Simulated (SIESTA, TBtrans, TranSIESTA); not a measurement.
# Green-function transport: 2 Cu atoms in an In chain (relaxed at zero bias, lead layers held), part 2 of 5

How does 2 Cu atoms in an In chain (relaxed at zero bias, lead layers held) carry current as the voltage rises? The current runs along the third cell vector; the first and last atoms are layers of the leads.

SIESTA 5.4.2, TranSIESTA 5.4.2 and TBtrans 5.4.2; PBE, numerical atomic orbitals (DZP), PseudoDojo norm-conserving files converted to PSML; Green functions with half-infinite leads (the session's first sound run).

So far. Step 2 (Relaxation with the leads held): The path lists 6 of the run's 7 geometries; the energy of the last one is missing from the table. From the first geometry to the last the energy changes by -0.0486 eV. Step 3 (One principal layer of the lead): SIESTA lists orbital radii in bohr. The longest on the lead's atoms, 8.35 bohr, is 4.42 Å, so two such orbitals overlap up to 8.83 Å; the nearest atoms of layers two apart are 11.80 Å apart.

In doubt: a PseudoDojo file used here is known to give poor structures and forces, which bears on pressures, cells, forces and phonons.

### Step 4. The junction at zero bias

This step: PBE, numerical atomic orbitals (DZP), PseudoDojo norm-conserving files converted to PSML; open system by non-equilibrium Green functions (TranSIESTA 5.4.2).

System of this step: 2 Cu atoms in an In chain as built, then relaxed. The cell holds 12 atoms: 10 In and 2 Cu. Its edges and angles: a = 9.000 Å, b = 9.000 Å, c = 34.078 Å, α = 90.0°, β = 90.0°, γ = 90.0°. Regions: left electrode layer, 3 atoms (3 In); scattering region, 6 atoms (4 In and 2 Cu); right electrode layer, 3 atoms (3 In). Vacuum lies along a and b. The structure's axis is c.

The scattering region is made self-consistent with the leads attached; the density comes from a contour in the complex plane, and the charge is free to flow in or out.

File DEV.fdf:

```
SystemLabel DEV
NumberOfAtoms 12
NumberOfSpecies 2
%block ChemicalSpeciesLabel
  1 49 In
  2 29 Cu
%endblock ChemicalSpeciesLabel
LatticeConstant 1.0 Ang
%block LatticeVectors
  9.000000 0.000000 0.000000
  0.000000 9.000000 0.000000
  0.000000 0.000000 34.078400
%endblock LatticeVectors
AtomicCoordinatesFormat Ang
%block AtomicCoordinatesAndAtomicSpecies
  4.500000 4.500000 1.475000 1
  4.500000 4.500000 4.425000 1
  4.500000 4.500000 7.375000 1
  4.500000 4.500000 10.315944 1
  4.500000 4.500000 13.350115 1
  4.500000 4.500000 15.912911 2
  4.500000 4.500000 18.165487 2
  4.500000 4.500000 20.728284 1
  4.500000 4.500000 23.762458 1
  4.500000 4.500000 26.703400 1
  4.500000 4.500000 29.653400 1
  4.500000 4.500000 32.603400 1
%endblock AtomicCoordinatesAndAtomicSpecies
XC.Functional GGA
XC.Authors PBE
PAO.BasisSize DZP
PAO.EnergyShift 0.01 Ry
PAO.SplitNorm 0.15
Mesh.Cutoff 300 Ry
ElectronicTemperature 300 K
Spin non-polarized
MaxSCFIterations 200
SCF.MustConverge true
SCF.DM.Tolerance 0.002
SCF.H.Tolerance 0.03 eV
TS.SCF.DM.Tolerance 0.0001
TS.SCF.H.Tolerance 2.205e-04 Ry
SCF.Mixer.Method Pulay
SCF.Mixer.Weight 0.1
SCF.Mixer.History 10
WriteMullikenPop 1
%block kgrid.MonkhorstPack
  1 0 0 0.0
  0 1 0 0.0
  0 0 5 0.0
%endblock kgrid.MonkhorstPack
%block TS.Elecs
  Left
  Right
%endblock TS.Elecs
%block TS.Elec.Left
  HS ELEC.TSHS
  DM-init bulk
  chemical-potential Left
  semi-inf-direction -A3
  electrode-position 1
  bulk true
  Eta 0.0001 eV
  Out-of-core true
  tbt.Out-of-core false
%endblock TS.Elec.Left
%block TS.Elec.Right
  HS ELEC.TSHS
  DM-init bulk
  chemical-potential Right
  semi-inf-direction +A3
  electrode-position end -1
  bulk true
  Eta 0.0001 eV
  Out-of-core true
  tbt.Out-of-core false
%endblock TS.Elec.Right
%block TS.ChemPots
  Left
  Right
%endblock TS.ChemPots
%block TS.ChemPot.Left
  mu V/2
  contour.eq
    begin
      C-Left
      T-Left
    end
%endblock TS.ChemPot.Left
%block TS.Contour.C-Left
  part circle
  from -130.0 eV + V/2 to -10 kT + V/2
  points 40
  method g-legendre
%endblock TS.Contour.C-Left
%block TS.Contour.T-Left
  part tail
  from prev to inf
  points 10
  method g-fermi
%endblock TS.Contour.T-Left
%block TS.ChemPot.Right
  mu -V/2
  contour.eq
    begin
      C-Right
      T-Right
    end
%endblock TS.ChemPot.Right
%block TS.Contour.C-Right
  part circle
  from -130.0 eV - V/2 to -10 kT - V/2
  points 40
  method g-legendre
%endblock TS.Contour.C-Right
%block TS.Contour.T-Right
  part tail
  from prev to inf
  points 10
  method g-fermi
%endblock TS.Contour.T-Right
TS.Elecs.Neglect.Principal true
TS.Contours.Eq.Pole 2.5 eV
%block TS.Contours.nEq
  neq
%endblock TS.Contours.nEq
%block TS.Contour.nEq.neq
  part line
  from -|V|/2 - 5 kT to |V|/2 + 5 kT
  delta 0.02 eV
  method mid-rule
%endblock TS.Contour.nEq.neq
SaveElectrostaticPotential true
DM.UseSaveDM true
SolutionMethod transiesta
TS.Voltage 0 eV
TS.SCF.dQ.Converge false
TS.Contours.nEq.Eta 0.005 eV
```

Run with:

```console
OMP_NUM_THREADS=1 mpirun -n 4 siesta DEV.fdf > main.scf0.out
```

The log of the run:

```text
[set-up: chosen lines alone; mixer, timer, moment and ruler lines and repeats of a warning are left out throughout]
                           *  WELCOME TO SIESTA  *
reinit: Reading from file DEV.fdf
reinit: System Label: DEV
Semicore shell(s) with 10 electrons included in the valence for In
Semicore shell(s) with  8 electrons included in the valence for Cu
# WARNING: This information might be incomplete!
siesta: System type = chain
initatomlists: Number of atoms, orbitals, and projectors:     12   218   216
redata: Spin configuration                          = none
redata: Mesh Cutoff                                 =   300.0000 Ry
redata: Max. number of SCF Iter                     =      200
Total number of electrons:   168.000000
siesta: k-grid: Number of k-points = 3
ts: Voltage                                         =    0.0000 Volts
ts: Electronic temperature                          =  300.000000 K
ts: Solution method                                 =    BTD
ts:           >> Electrodes <<
ts: >> Left
ts:   Semi-infinite direction for electrode         = negative wrt. E3
ts:   Chemical shift                                =    0.000000 eV
ts:   Electronic temperature                        =  300.000000 K
ts:   Bulk H, S in electrode region                 =    T
ts: >> Right
ts:   Semi-infinite direction for electrode         = positive wrt. E3
ts:   Chemical shift                                =    0.000000 eV
ts:   Electronic temperature                        =  300.000000 K
ts:   Bulk H, S in electrode region                 =    T
ts:            >> Residual contour <<
ts:    Number of poles                              =   16
ts:          >> Equilibrium contour <<
 Left principal cell is perfect!
 Right principal cell is perfect!
Attempting to read DM, EDM from TSDE file... Failed...
Attempting to read DM from file... Failed...
transiesta: Initialization run using siesta
InitMesh: MESH = 96 x 96 x 360 = 3317760
InitMesh: Mesh cutoff (required, used) =   300.000   308.424 Ry
[...]
iscf     Eharris(eV)        E_KS(eV)     FreeEng(eV)     dDmax    Ef(eV) dHmax(eV)
   scf:    1   -19555.692967   -25448.223959   -25448.236717  1.999999 -1.358771401.015035
   scf:    2   -18377.247789   -26217.997197   -26217.997197  3.711219-12.009162310.545811
   scf:    3   -28937.690948   -27874.517329   -27874.527417  3.424781 -5.472629156.213291
   scf:    4   -28237.322846   -28328.249424   -28328.321294  1.138055 -2.654043 28.613890
   scf:    5   -28328.497027   -28328.373305   -28328.445164  0.000632 -2.655400 28.546423
   scf:    6   -27399.626382   -28064.089212   -28064.129903  0.865134 -5.394775118.550378
   scf:    7   -28200.404575   -28350.161928   -28350.230153  0.856287 -3.083622 25.233725
   scf:    8   -28348.744072   -28349.463433   -28349.528871  0.008101 -3.082658 25.582262
   scf:    9   -28343.644166   -28346.700528   -28346.767678  0.032001 -3.040152 27.672925
   scf:   10   -22562.087694   -26353.241100   -26353.252478  1.854620 -2.229659327.614671
   scf:   11   -27454.831063   -26928.253926   -26928.321823  0.354707 -2.451446276.186654
   scf:   12   -22979.255172   -25132.724401   -25132.754807  1.141881 -1.728137416.068511
   scf:   13   -24484.639181   -24812.631807   -24812.637152  0.167740 -1.660469435.974737
   scf:   14   -24625.556544   -24719.452501   -24719.458991  0.061669 -1.614663442.603004
   scf:   15   -24703.879138   -24711.796191   -24711.802627  0.043270 -1.543686444.233368
   scf:   16   -28848.255419   -28343.997239   -28344.096652  2.042367 -2.942414 37.900906
   scf:   17   -28336.979284   -28347.283566   -28347.358200  0.165633 -2.724523 23.049772
   scf:   18   -28358.598302   -28353.227496   -28353.306186  0.024530 -2.794079 19.269040
   scf:   19   -28368.227327   -28366.024658   -28366.106867  0.198821 -3.176145 11.649547
   scf:   20   -28364.827996   -28365.790995   -28365.879102  0.099238 -3.211898 10.808779
   scf:   21   -28363.505427   -28366.805762   -28366.894499  0.089079 -3.260781 11.939737
   scf:   22   -28356.932302   -28363.862538   -28363.952009  0.108972 -3.118033 13.799437
   scf:   23   -28366.653390   -28367.893744   -28367.982953  0.147309 -3.285063  9.169330
   scf:   24   -28363.979058   -28367.875231   -28367.963044  0.119703 -3.223813  8.666937
[... further lines left out ...]
ts-q:    89.775    38.160     0.864    38.160     0.955  0.754E+00
ts-scf:    2   -32795.089765   -32794.632749   -32794.632749  0.122750 -3.318712  5.666364
ts-q:    89.081    38.160     0.853    38.160     0.834 -0.727E-01
ts-scf:    3   -32788.808903   -32792.414907   -32792.414907  0.119622 -3.318712  0.655566
ts-q:    89.042    38.160     0.836    38.160     0.845 -0.118E+00
ts-scf:    4   -32792.078921   -32792.271562   -32792.271562  0.015505 -3.318712  0.616020
ts-q:    89.109    38.160     0.850    38.160     0.850 -0.315E-01
ts-scf:    5   -32793.066796   -32792.664424   -32792.664424  0.010752 -3.318712  0.163846
ts-q:    89.128    38.160     0.854    38.160     0.854 -0.429E-02
ts-scf:    6   -32792.928613   -32792.794583   -32792.794583  0.003625 -3.318712  0.046943
ts-q:    89.130    38.160     0.856    38.160     0.856  0.230E-02
ts-scf:    7   -32792.906219   -32792.849971   -32792.849971  0.004370 -3.318712  0.025385
ts-q:    89.122    38.160     0.856    38.160     0.856 -0.537E-02
ts-scf:    8   -32792.803389   -32792.827441   -32792.827441  0.002567 -3.318712  0.083965
ts-q:    89.122    38.160     0.856    38.160     0.856 -0.573E-02
ts-scf:    9   -32792.825252   -32792.826378   -32792.826378  0.000056 -3.318712  0.087097
ts-q:    89.137    38.160     0.857    38.160     0.857  0.110E-01
ts-scf:   10   -32792.920285   -32792.872494   -32792.872494  0.002541 -3.318712  0.049574
ts-q:    89.130    38.160     0.857    38.160     0.856  0.289E-02
ts-scf:   11   -32792.824293   -32792.849077   -32792.849077  0.001242 -3.318712  0.017915
ts-q:    89.132    38.160     0.857    38.160     0.857  0.455E-02
ts-scf:   12   -32792.857886   -32792.853362   -32792.853362  0.000271 -3.318712  0.002953
ts-q:    89.132    38.160     0.857    38.160     0.857  0.484E-02
ts-scf:   13   -32792.854736   -32792.854028   -32792.854028  0.000060 -3.318712  0.000543
SCF Convergence by DM+H criterion
max |DM_out - DM_in|         :     0.0000601532
max |H_out - H_in|      (eV) :     0.0005434081
     Q(TS) - Q(dev)          :     0.0048353595
SCF cycle converged after 13 iterations
[...]
siesta: E_KS(eV) =           -28370.2729
[...]
Max    0.039367    constrained
[...]
Max    0.039367    constrained
[...]
transiesta: Charge distribution, target =    168.00000
Total charge                  [Q]  :    168.00484
Device                        [D]  :     89.13201
Left                          [E1] :    38.15980
Left                 / device [C1] :     0.85651
Right                         [E2] :    38.15980
Right                / device [C2] :     0.85651
Other                         [O]  :      0.84020
Excess charge                [dQ]  :  4.83536E-03
[...]
siesta: Final energy (eV):
siesta:  Band Struct. =   -3417.603478
siesta:       Kinetic =   16165.411895
siesta:       Hartree =   20661.810415
siesta:         Edftu =       0.000000
siesta:       Eso     =       0.000000
siesta:    Ext. field =       0.000000
siesta:         Exch. =   -6330.476439
siesta:         Corr. =    -380.728480
siesta:     Bulk bias =       0.000000
siesta:   Exch.-corr. =   -6711.204919
siesta:  Ion-electron =  -56463.154904
siesta:       Ion-ion =   -2023.135342
siesta:       Ekinion =       0.000000
siesta: D3 dispersion =       0.000000
siesta:         Total =  -28370.272855
ts:         E-dN  =       0.000000
ts:     Band Stru =   -2240.182193
ts:       Kinetic =    9323.561349
ts:      Ion-elec =  -54043.885532
ts:         Total =  -32792.854028
siesta:         Fermi =      -3.318712
[...]
WARNING: BASIS_ENTHALPY and BASIS_HARRIS_ENTHALPY files are deprecated. They will be removed in future releases.
[...]
Mulliken Atomic Populations:
Atom #   charge [q] valence [e]  Species
     1     0.000000   13.000000  In
     2     0.000259   12.999741  In
     3    -0.008416   13.008416  In
     4    -0.034793   13.034793  In
     5     0.048675   12.951325  In
     6    -0.008147   19.008147  Cu
     7    -0.008150   19.008150  Cu
     8     0.048682   12.951318  In
     9    -0.034788   13.034788  In
    10    -0.008416   13.008416  In
    11     0.000259   12.999741  In
    12    -0.000000   13.000000  In
--------------------
 Total    -0.004835
[...]
dhscf: Vacuum level (max, mean) =    0.098965   -0.065881 eV
[...]
Job completed
Job completed
```

It took 58 s on 4 MPI ranks of Arm Neoverse V2, shared host; peak memory 1.3 GiB.

This step gave:

```yaml
orbitals: 218
excess_charge_of_the_open_region: 0.00484 e
```

The open region is not held to a fixed charge; it ends 0.0048 electron over neutrality, which is small.

(Continued in part 3 of 5.)

[Logs are printed without paths, hosts, clocks, repeated set-up lines and the standing remarks that a program may print on its own settings, such as how far it seeks lower states.]

[Hosts, paths, dates, database ids (printed as entryN), source tags and the programs' standing remarks are cut or masked in the printed files.]

[The hand estimate by Mott's formula is printed only where it lies within 25 % of the full integral.]
